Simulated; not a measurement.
# Scatterers in a linear Be chain

Aim: how strongly do single defects scatter electrons in this chain?

Main program and level: unnamed code; DFT LDA, plane waves, PAW; relaxation of a chain's period, in the first sound run; inputs show where later runs differ.

## (1) The structure

The cell holds 1 atom: 1 Be. Cell: a = 7.500 Å, b = 7.500 Å, c = 1.786 Å, α = 90.0°, β = 90.0°, γ = 90.0°. Vacuum lies along a and b. The structure's axis is c.

## (2) Relaxation of atoms and period

Band widths follow the bond lengths, so the chain is relaxed first. The atoms and the third cell vector are free; the box across stays fixed as vacuum. Moments are seeded so that a magnetic state can form if it lies lower. A Fermi-Dirac smearing is set since the result may be a metal. The pressure printed is a third of the stress's trace over the whole box, vacuum included; only the stress along the axis is relaxed.

Contents of input.yaml:

```yaml
crystal:
  lattice:
    - [7.5, 0.0, 0.0]
    - [0.0, 7.5, 0.0]
    - [0.0, 0.0, 1.7856]
  atoms:
    - { symbol: Be, position: [0.5, 0.5, 0.0], spin: 0.5 }
magnetization:
  spin_polarized: true
kpoints:
  mp_grid: { grid: [1, 1, 45] }
scf:
  occupations: { method: fermi_dirac, width: 0.05 }
hamiltonian:
  xc: lda
relax:
  cell: { fix: [a, b, alpha, beta, gamma] }
  max_steps: 60
```

Launch:

```
> dft run input.yaml --threads 4 --pin off --max-ram 8192MiB --backend cpu --events-out ev --progress --plain --runs-dir out
```

Numbers of over 12 decimals in the logs are rounded to 6 here.

The log of the run:

```text
Engine: dft, aarch64-unknown-linux-gnu
Pseudopotentials: kind: paw
Pseudopotential: Be, paw, valence charge 2, recommended cutoff 420 eV (normal), Be.paw
Functional definition: SPW92
  exchange = slater_x
  correlation = pw_c
Crystal: 1 atoms, lattice volume = 100.440 Å³
Basis set: ecut = 420 eV, 1925 PW (Γ)
Bands: 6, of which v1, the nominal top of the filled ones, is band 1 counted from 1 (0 counted from 0)
Symmetry: 16 space group operations
Space group: P4/mmm (ITA 123), of the structure as read, at distance tolerance 4.6e-5 Å
Magnetic group: BNS 123.339 (UNI 999), of the structure as read, at distance tolerance 4.6e-5 Å
k-points: 23 of 45
Non-local potential: Be, projectors of the file, l = 0: 2, l = 1: 2, l = 2: 1
PAW form: soft (Blöchl's): semilocal exchange-correlation on the pseudo side does not see the compensation charge
PAW frozen core: Be, regenerated for the run's functional, and the local potential with it (the file was generated under x = pbe(κ = 0.804, μ = 0.219515), c = pbe(β = 0.066725))
PAW one-centre angular grid: Be, 110 points (default); XC on 64 Gauss nodes
Initial density: superposition of atomic densities (neutral atoms: chi_scale 0, normalization atom)
Starting moments: Σ|m| = 0.5 μB on 1 of 1 site
Initial wavefunctions: pseudopotential atomic-orbital guess
Functional: x = slater, c = lda
SCF iter   1: F=—  HF=-85.645309 eV  |F-HF|=—  |Δ(HF+E_count)|=         —  Δρ=2.24e-2 (↑1.80e-2 ↓2.24e-2)  dr2=2.07e0  dr2_m=3.41e-2  M=0.002 μB ∫|m|=0.014 μB  β_m=0.30  ethr=3.10e-3  ⟨swp⟩=6.0  Hψ=3105  notcnv=0
preconditioner: auto → none  [insulator: Δε(μ)=0.469 eV  Ē_g=9.881 eV  σ=0.050 eV  W_gap=0.98  n_scr=8 (ndim 8)  ℏωp=5.2 eV  f_vac=0.490  D(μ)=0.03/eV (n_scr^D=0)  ε∞_Penn≈1.3]
SCF iter   2: F=—  HF=-85.162501 eV  |F-HF|=—  |Δ(HF+E_count)|=   4.83e-1  Δρ=1.14e-2 (↑1.04e-2 ↓1.14e-2)  dr2=5.89e-1  dr2_m=8.21e-3  M=0.097 μB ∫|m|=0.097 μB  β_m=0.30  ethr=3.10e-3  ⟨swp⟩=2.4  Hψ=877  notcnv=0  defer=29
preconditioner: auto → LDOS  [metal: Δε(μ)=0.050 eV  Ē_g=9.093 eV  σ=0.050 eV  W_gap=0.24  n_scr=8 (ndim 8)  ℏωp=5.2 eV  f_vac=0.524  D(μ)=1.20/eV (n_scr^D=8)]
spin=Collinear: LDOS preconditioning applied to the charge; magnetization (m = ρ↑ − ρ↓) channel mixes plain (no charge-response kernel on spin).
SCF iter   3: F=—  HF=-85.043358 eV  |F-HF|=—  |Δ(HF+E_count)|=   1.19e-1  Δρ=4.80e-3 (↑4.00e-3 ↓4.80e-3)  dr2=1.29e-1  dr2_m=7.90e-4  M=0.354 μB ∫|m|=0.354 μB  β_m=1.00  ethr=3.10e-3  ⟨swp⟩=2.5  Hψ=518  notcnv=0  defer=29
SCF iter   4: F=—  HF=-85.014563 eV  |F-HF|=—  |Δ(HF+E_count)|=   2.88e-2  Δρ=2.93e-3 (↑2.93e-3 ↓7.76e-4)  dr2=6.13e-3  dr2_m=2.65e-3  M=0.356 μB ∫|m|=0.356 μB  β_m=1.00  ethr=3.10e-3  ⟨swp⟩=2.4  Hψ=419  notcnv=0  defer=29
SCF iter   5: F=—  HF=-85.021654 eV  |F-HF|=—  |Δ(HF+E_count)|=   7.09e-3  Δρ=2.09e-3 (↑7.38e-4 ↓2.09e-3)  dr2=9.19e-3  dr2_m=1.04e-3  M=0.420 μB ∫|m|=0.420 μB  β_m=1.00  ethr=3.07e-4  ⟨swp⟩=2.5  Hψ=444  notcnv=0  defer=33
SCF iter   6: F=—  HF=-85.021814 eV  |F-HF|=—  |Δ(HF+E_count)|=   1.61e-4  Δρ=1.08e-3 (↑3.95e-4 ↓1.08e-3)  dr2=1.22e-3  dr2_m=3.73e-4  M=0.438 μB ∫|m|=0.438 μB  β_m=1.00  ethr=3.07e-4  ⟨swp⟩=1.9  Hψ=336  notcnv=0  defer=33
SCF iter   7: F=—  HF=-85.022336 eV  |F-HF|=—  |Δ(HF+E_count)|=   5.22e-4  Δρ=3.73e-4 (↑2.15e-4 ↓3.73e-4)  dr2=1.37e-4  dr2_m=4.26e-5  M=0.444 μB ∫|m|=0.444 μB  β_m=0.30  ethr=6.09e-5  ⟨swp⟩=1.5  Hψ=274  notcnv=0  defer=33
Mixer restart at iter 7: flushing history
spin-set hold released at iteration 7 (site moments contracting): the magnetisation degrees of freedom join the quasi-Newton model from the next iteration; the mixer history was flushed
SCF iter   8: F=—  HF=-85.022474 eV  |F-HF|=—  |Δ(HF+E_count)|=   1.38e-4  Δρ=2.82e-4 (↑1.54e-4 ↓2.82e-4)  dr2=8.45e-5  dr2_m=2.63e-5  M=0.445 μB ∫|m|=0.445 μB  β_m=0.65  ethr=6.85e-6  ⟨swp⟩=1.0  Hψ=243  notcnv=0  defer=33
SCF iter   9: F=—  HF=-85.022616 eV  |F-HF|=—  |Δ(HF+E_count)|=   1.42e-4  Δρ=4.44e-5 (↑2.46e-5 ↓4.44e-5)  dr2=7.50e-6  dr2_m=5.88e-7  M=0.446 μB ∫|m|=0.446 μB  β_m=0.82  ethr=4.22e-6  ⟨swp⟩=1.9  Hψ=322  notcnv=0  defer=33
SCF iter  10: F=—  HF=-85.022616 eV  |F-HF|=—  |Δ(HF+E_count)|=   1.06e-7  Δρ=8.80e-6 (↑8.80e-6 ↓7.98e-6)  dr2=7.49e-7  dr2_m=1.75e-9  M=0.447 μB ∫|m|=0.447 μB  β_m=0.91  ethr=3.75e-7  ⟨swp⟩=1.5  Hψ=273  notcnv=0  defer=33
SCF iter  11: F=—  HF=-85.022616 eV  |F-HF|=—  |Δ(HF+E_count)|=   4.45e-8  Δρ=5.53e-6 (↑3.61e-6 ↓5.53e-6)  dr2=1.56e-8  dr2_m=1.56e-8  M=0.446 μB ∫|m|=0.447 μB  β_m=0.96  ethr=5.00e-9  ⟨swp⟩=2.4  Hψ=728  notcnv=0
SCF iter  12: F=-85.022616 eV  HF=-85.022616 eV  |F-HF|=3.34e-10  |Δ(HF+E_count)|=   4.07e-8  Δρ=7.11e-7 (↑7.11e-7 ↓5.39e-7)  dr2=5.83e-10  dr2_m=2.88e-11  M=0.446 μB ∫|m|=0.446 μB  ethr=7.80e-10  ⟨swp⟩=3.3  Hψ=508  notcnv=0
SCF 1 converged in 12 iterations: F = -85.022616 eV  dr2 = 5.83e-10
  greatest PAW one-centre occupation: 0.573 electrons in one spin orbital (limit 2), on the Be atom at site 0 (counted from 0), in its partial waves of l = 1
relax step   1: F+E_penalty+E_count = -85.02261599 eV  Δ(F+E_penalty+E_count) = +0.000e0 eV  max|allowed force component| = 0.000e0 eV/Å  Δτ_max = 0.0000 Å  P = +3.116 GPa  Ω = 100.440 Å³  fix = [a, b, alpha, beta, gamma]  reactions: a -0.014, b -0.014 GPa  (12 SCF iters, dr2 threshold 1.00e-7 eV, accepted)
Crystal: 1 atoms, lattice volume = 105.336 Å³
Basis set: ecut = 420 eV, 2031 PW (Γ)
Initial density: handed on by an earlier stage of this run
Starting moments: Σ|m| = 0.5 μB on 1 of 1 site; this step starts from the density that it was given
Initial wavefunctions: those handed on with the density
iter 1 solved again at ethr=5.94e-4 eV; its pass at ethr=3.10e-3 eV (dr2=1.19e-2 eV) is discarded
SCF iter   1: F=—  HF=-85.258664 eV  |F-HF|=—  |Δ(HF+E_count)|=         —  Δρ=2.09e-3 (↑2.09e-3 ↓6.87e-4)  dr2=1.19e-2  dr2_m=5.96e-4  M=0.412 μB ∫|m|=0.413 μB  β_m=0.30  ethr=5.94e-4  ⟨swp⟩=1.0  Hψ=3376  notcnv=0
preconditioner: auto → LDOS  [metal: Δε(μ)=0.074 eV  Ē_g=8.020 eV  σ=0.050 eV  W_gap=0.35  n_scr=8 (ndim 8)  ℏωp=5.1 eV  f_vac=0.559  D(μ)=1.17/eV (n_scr^D=8)]
spin=Collinear: LDOS preconditioning applied to the charge; magnetization (m = ρ↑ − ρ↓) channel mixes plain (no charge-response kernel on spin).
SCF iter   2: F=—  HF=-85.257218 eV  |F-HF|=—  |Δ(HF+E_count)|=   1.45e-3  Δρ=1.63e-3 (↑1.63e-3 ↓4.89e-4)  dr2=6.11e-3  dr2_m=5.35e-4  M=0.398 μB ∫|m|=0.398 μB  β_m=0.65  ethr=5.94e-4  ⟨swp⟩=1.0  Hψ=276  notcnv=0
[...]
SCF iter   3: F=—  HF=-85.406524 eV  |F-HF|=—  |Δ(HF+E_count)|=   2.43e-4  Δρ=6.40e-4 (↑4.71e-4 ↓6.40e-4)  dr2=2.00e-4  dr2_m=2.36e-4  M=0.228 μB ∫|m|=0.228 μB  β_m=0.82  ethr=2.62e-4  ⟨swp⟩=1.8  Hψ=337  notcnv=0
SCF iter   4: F=—  HF=-85.407541 eV  |F-HF|=—  |Δ(HF+E_count)|=   1.02e-3  Δρ=3.81e-4 (↑1.85e-4 ↓3.81e-4)  dr2=1.87e-4  dr2_m=5.81e-5  M=0.196 μB ∫|m|=0.196 μB  β_m=0.91  ethr=1.00e-5  ⟨swp⟩=2.0  Hψ=328  notcnv=0
SCF iter   5: F=—  HF=-85.407654 eV  |F-HF|=—  |Δ(HF+E_count)|=   1.14e-4  Δρ=1.13e-4 (↑5.50e-5 ↓1.13e-4)  dr2=2.94e-5  dr2_m=4.30e-6  M=0.182 μB ∫|m|=0.183 μB  β_m=0.96  ethr=9.33e-6  ⟨swp⟩=1.5  Hψ=306  notcnv=0
SCF iter   6: F=—  HF=-85.407660 eV  |F-HF|=—  |Δ(HF+E_count)|=   6.07e-6  Δρ=1.70e-5 (↑1.67e-5 ↓1.70e-5)  dr2=1.10e-6  dr2_m=2.17e-8  M=0.179 μB ∫|m|=0.179 μB  β_m=0.98  ethr=1.47e-6  ⟨swp⟩=1.9  Hψ=323  notcnv=0
iter 7 did not close the SCF: its close was put off for a magnetic moment that had not settled (scf_convergence_deferred on its scf_iter line)
SCF iter   7: F=-85.407661 eV  HF=-85.407661 eV  |F-HF|=7.02e-9  |Δ(HF+E_count)|=   6.22e-7  Δρ=3.35e-6 (↑2.53e-6 ↓3.35e-6)  dr2=3.78e-8  dr2_m=1.35e-9  M=0.179 μB ∫|m|=0.179 μB  β_m=0.99  ethr=5.00e-9  ⟨swp⟩=2.5  Hψ=813  notcnv=0
SCF iter   8: F=-85.407661 eV  HF=-85.407661 eV  |F-HF|=2.13e-10  |Δ(HF+E_count)|=  4.81e-10  Δρ=7.85e-7 (↑6.33e-7 ↓7.85e-7)  dr2=1.48e-9  dr2_m=1.59e-11  M=0.179 μB ∫|m|=0.179 μB  ethr=1.89e-9  ⟨swp⟩=1.7  Hψ=772  notcnv=0
SCF 3 converged in 8 iterations: F = -85.407661 eV  dr2 = 1.48e-9
  greatest PAW one-centre occupation: 0.460 electrons in one spin orbital (limit 2), on the Be atom at site 0 (counted from 0), in its partial waves of l = 0
relax step   3: F+E_penalty+E_count = -85.40766109 eV  Δ(F+E_penalty+E_count) = -1.496e-1 eV  max|allowed force component| = 0.000e0 eV/Å  Δτ_max = 0.0000 Å  P = +1.209 GPa  Ω = 110.233 Å³  energy of the carried Pulay correction = -1.966e-4 eV  fix = [a, b, alpha, beta, gamma]  reactions: a -0.056, b -0.056 GPa  (8 SCF iters, dr2 threshold 1.00e-7 eV, accepted)
[...]
relax step   4: F+E_penalty+E_count = -85.49369362 eV  Δ(F+E_penalty+E_count) = -8.603e-2 eV  max|allowed force component| = 0.000e0 eV/Å  Δτ_max = 0.0000 Å  P = +0.527 GPa  Ω = 115.255 Å³  energy of the carried Pulay correction = -2.933e-4 eV  fix = [a, b, alpha, beta, gamma]  reactions: a -0.085, b -0.085 GPa  (11 SCF iters, dr2 threshold 1.00e-7 eV, accepted)
[...]
relax step   5: F+E_penalty+E_count = -85.51987880 eV  Δ(F+E_penalty+E_count) = -2.619e-2 eV  max|allowed force component| = 0.000e0 eV/Å  Δτ_max = 0.0000 Å  P = -0.068 GPa  Ω = 120.277 Å³  energy of the carried Pulay correction = -3.875e-4 eV  fix = [a, b, alpha, beta, gamma]  reactions: a -0.098, b -0.098 GPa  (8 SCF iters, dr2 threshold 1.00e-7 eV, accepted)
Initial wavefunctions: pseudopotential atomic-orbital guess (no wavefunctions were taken with the density)
iter 1 solved again at ethr=8.54e-7 eV; its pass at ethr=3.10e-3 eV (dr2=1.71e-5 eV) is discarded
SCF iter   1: F=—  HF=-85.522093 eV  |F-HF|=—  |Δ(HF+E_count)|=         —  Δρ=5.89e-5 (↑5.89e-5 ↓5.89e-5)  dr2=1.97e-6  dr2_m=3.82e-13  M=0.000 μB ∫|m|=0.000 μB  β_m=0.30  ethr=8.54e-7  ⟨swp⟩=2.7  Hψ=3458  notcnv=0
preconditioner: auto → none  [insulator: Δε(μ)=0.297 eV  Ē_g=7.053 eV  σ=0.050 eV  W_gap=0.89  n_scr=8 (ndim 8)  ℏωp=4.8 eV  f_vac=0.554  D(μ)=0.33/eV (n_scr^D=0)  ε∞_Penn≈1.5]
SCF iter   2: F=—  HF=-85.522097 eV  |F-HF|=—  |Δ(HF+E_count)|=   3.14e-6  Δρ=4.13e-5 (↑4.13e-5 ↓4.13e-5)  dr2=9.08e-7  dr2_m=2.19e-13  M=0.000 μB ∫|m|=0.000 μB  β_m=0.61  ethr=9.85e-8  ⟨swp⟩=1.0  Hψ=276  notcnv=0
SCF iter   3: F=—  HF=-85.522100 eV  |F-HF|=—  |Δ(HF+E_count)|=   3.36e-6  Δρ=2.59e-6 (↑2.59e-6 ↓2.59e-6)  dr2=3.54e-9  dr2_m=8.27e-15  M=0.000 μB ∫|m|=0.000 μB  β_m=0.63  ethr=4.54e-8  ⟨swp⟩=2.0  Hψ=322  notcnv=0
SCF iter   4: F=—  HF=-85.522100 eV  |F-HF|=—  |Δ(HF+E_count)|=   1.28e-8  Δρ=1.04e-7 (↑1.04e-7 ↓1.03e-7)  dr2=1.70e-11  dr2_m=1.27e-15  M=0.000 μB ∫|m|=0.000 μB  β_m=0.81  ethr=1.77e-10  ⟨swp⟩=2.0  Hψ=322  notcnv=0
SCF iter   5: F=-85.522100 eV  HF=-85.522100 eV  |F-HF|=1.14e-13  |Δ(HF+E_count)|=  1.21e-11  Δρ=3.26e-9 (↑2.91e-9 ↓3.26e-9)  dr2=1.15e-13  dr2_m=5.90e-17  M=0.000 μB ∫|m|=0.000 μB  ethr=1.00e-12  ⟨swp⟩=4.7  Hψ=612  notcnv=0
the starting moments were not kept: the SCF closed with an absolute magnetisation of 5.4e-9 μB, where they sum to 0.5 μB in size (1 site). That is at most 0.1 of that sum. Measured as dr2_m measures the in/out step, that magnetisation stands 1.2e-17 eV from none, at or under the dr2_threshold of 1.0e-11 eV: it is no larger than a step whose dr2_m would equal this threshold.
SCF 6 converged in 5 iterations: F = -85.522100 eV  dr2 = 1.15e-13
  greatest PAW one-centre occupation: 0.418 electrons in one spin orbital (limit 2), on the Be atom at site 0 (counted from 0), in its partial waves of l = 0
relax step   6: F+E_penalty+E_count = -85.52210000 eV  Δ(F+E_penalty+E_count) = -2.221e-3 eV  max|allowed force component| = 0.000e0 eV/Å  Δτ_max = 0.0000 Å  P = -0.053 GPa  Ω = 120.277 Å³  fix = [a, b, alpha, beta, gamma]  reactions: a -0.092, b -0.092 GPa  stress off target by 2.55e-2 GPa on what of the cell is left free  SCF on the basis re-selected at this cell (its energy is not comparable with the rows above)  (5 SCF iters)
basis re-selected at this cell: Δ(F+E_penalty+E_count) = -2.221e-3 eV, ΔP = +0.016 GPa vs the last step (what re-selecting the basis moved, of the pressure what is left beyond the Pulay correction that the steps carried, after the strain that the cell walked since its last selection, with what the two solves' SCF thresholds leave and, on support functions, any second-order correction that the steps lacked; it is no measure of the basis error at this ecutwfc). The dense FFT grid was sized anew with the basis: this SCF ran on 54×54×15 points, the steps before it on 54×54×12, so part of this shift can come from that change (see relax.cell in the input reference). [rest of the remark cut]
SCF converged after 5 iterations
Magnetization: 0.0000 μB (1.0000 up, 1.0000 down)
Absolute magnetization: 0.0000 μB (∫|ρ↑−ρ↓|, with the PAW one-centre terms)
Spin contamination: 0.0000 ħ² per cell (⟨S²⟩ above its minimum at these occupations)
Per-site moments (μB) at R_I (Å): [(2.6423675874169094e-9, 0.8820306)]
Free energy (F): -85.522100 eV
Harris-Foulkes:  -85.522100 eV  (|F-HF|=1.14e-13)
Internal energy: -85.518307 eV  (E = F + TS)
E sigma→0 (E₀):  -85.520203 eV
Entropy (-TS):   -0.003793 eV (-3.793 meV/atom)
Fermi energy:    -2.520759 eV
--- Per-component energies (eV) ---
  E_band       = -9.628430
  E_kinetic    = 15.367320
  E_local      = -48.811509  (includes V_loc(G=0)·N_el)
  E_nonlocal   = 5.973592
  E_hartree    = 18.049807
  E_xc         = -16.376440
  E_vxc        = -16.697184  (∫ρ·V_xc dr)
  E_paw        = -55.130238  (= ΣΔE_a)
  E_vpaw       = -1.560260  (= ΣTr[D̂ρ^β])
  E_aug_tail   = -0.000000  (compensation charges beyond the density's cutoff)
  E_ewald      = -4.621126
  E_core_change = 0.030287  (= ΣΔE_core)
  E_smearing   = -0.003793  (= −TS)
  E_closure    = 0.000000  (closes the sum)
  Σ components = -85.522100   (vs F -85.522100, Δ=0.00e0)
--- Forces (eV/Å), atoms counted from 1 ---
  atom   1  Be     0.00000000    -0.00000000     0.00000000
  max |Σ_I F_I| component: 9.86e-31 eV/Å
--- Stress (GPa, compression-positive) ---
       -0.091642       0.000000       0.000000
        0.000000      -0.091642       0.000000
        0.000000       0.000000       0.025479
  P = ⅓ Tr σ = -0.0526 GPa (-0.526 kbar)
--- Relaxed structure (5 steps of the walk, 5 accepted, 1 SCFs on fresh bases) ---
  F+E_penalty+E_count = -85.52210000 eV   max|allowed force component| = 0.000e0 eV/Å   (the final SCF, on the basis selected at the relaxed cell)
  cell:  # Å, volume = 120.2769 Å³
    - [7.5, 0.0, 0.0]
    - [0.0, 7.5, 0.0]
    - [0.0, 0.0, 2.138256]
  atoms:
    - { symbol: Be, position: [0.5, 0.5, 0.0] }
```

Run time: 3.4 s. Hardware: 4 threads of Arm Neoverse V1, shared host; peak memory 0.31 GiB.

The steps of the relaxation:

```
step  energy less that of the first step (eV)  largest force component (eV/Å)  pressure (GPa)  volume (Å³)
   1                                   0.0000                          0.0000            3.12       100.44
   2                                  -0.2355                          0.0000            2.04       105.34
   3                                  -0.3850                          0.0000            1.21       110.23
   4                                  -0.4711                          0.0000            0.53       115.25
   5                                  -0.4973                          0.0000           -0.07       120.28
  6*                                  -0.4995                          0.0000           -0.05       120.28
```

Relaxation steps marked * repeat the geometry before them on a plane-wave basis chosen anew for their cell, so energy and pressure can jump there.

```
cell as run  before  after   change
      c (Å)   1.786  2.138  +19.8 %
```

The relaxed structure:

```cif
data_structure
_symmetry_space_group_name_H-M 'P 1'
_symmetry_Int_Tables_number 1
_cell_length_a 7.5000
_cell_length_b 7.5000
_cell_length_c 2.1383
_cell_angle_alpha 90.000
_cell_angle_beta 90.000
_cell_angle_gamma 90.000
_cell_volume 120.28
loop_
_atom_site_label
_atom_site_type_symbol
_atom_site_fract_x
_atom_site_fract_y
_atom_site_fract_z
_atom_site_occupancy
Be1 Be 0.50000 0.50000 0.00000 1
```

This step gave:

```yaml
energy_at_zero_smearing: -85.5202 eV
cell_length_along_the_wire: 2.138 Å
```

The cell's length comes to 2.138 Å with no moment. That is +20 % against the start, more than a small adjustment.

The cell grew by 19.8 % in its periodic edges.

[end of part 1 of 4]

[Logs are printed without paths, hosts, clocks, repeated set-up lines and the standing remarks that a program may print on its own settings, such as how far it seeks lower states.]

[Hosts, paths, dates, database ids (printed as entryN), source tags and the programs' standing remarks are cut or masked in the printed files.]
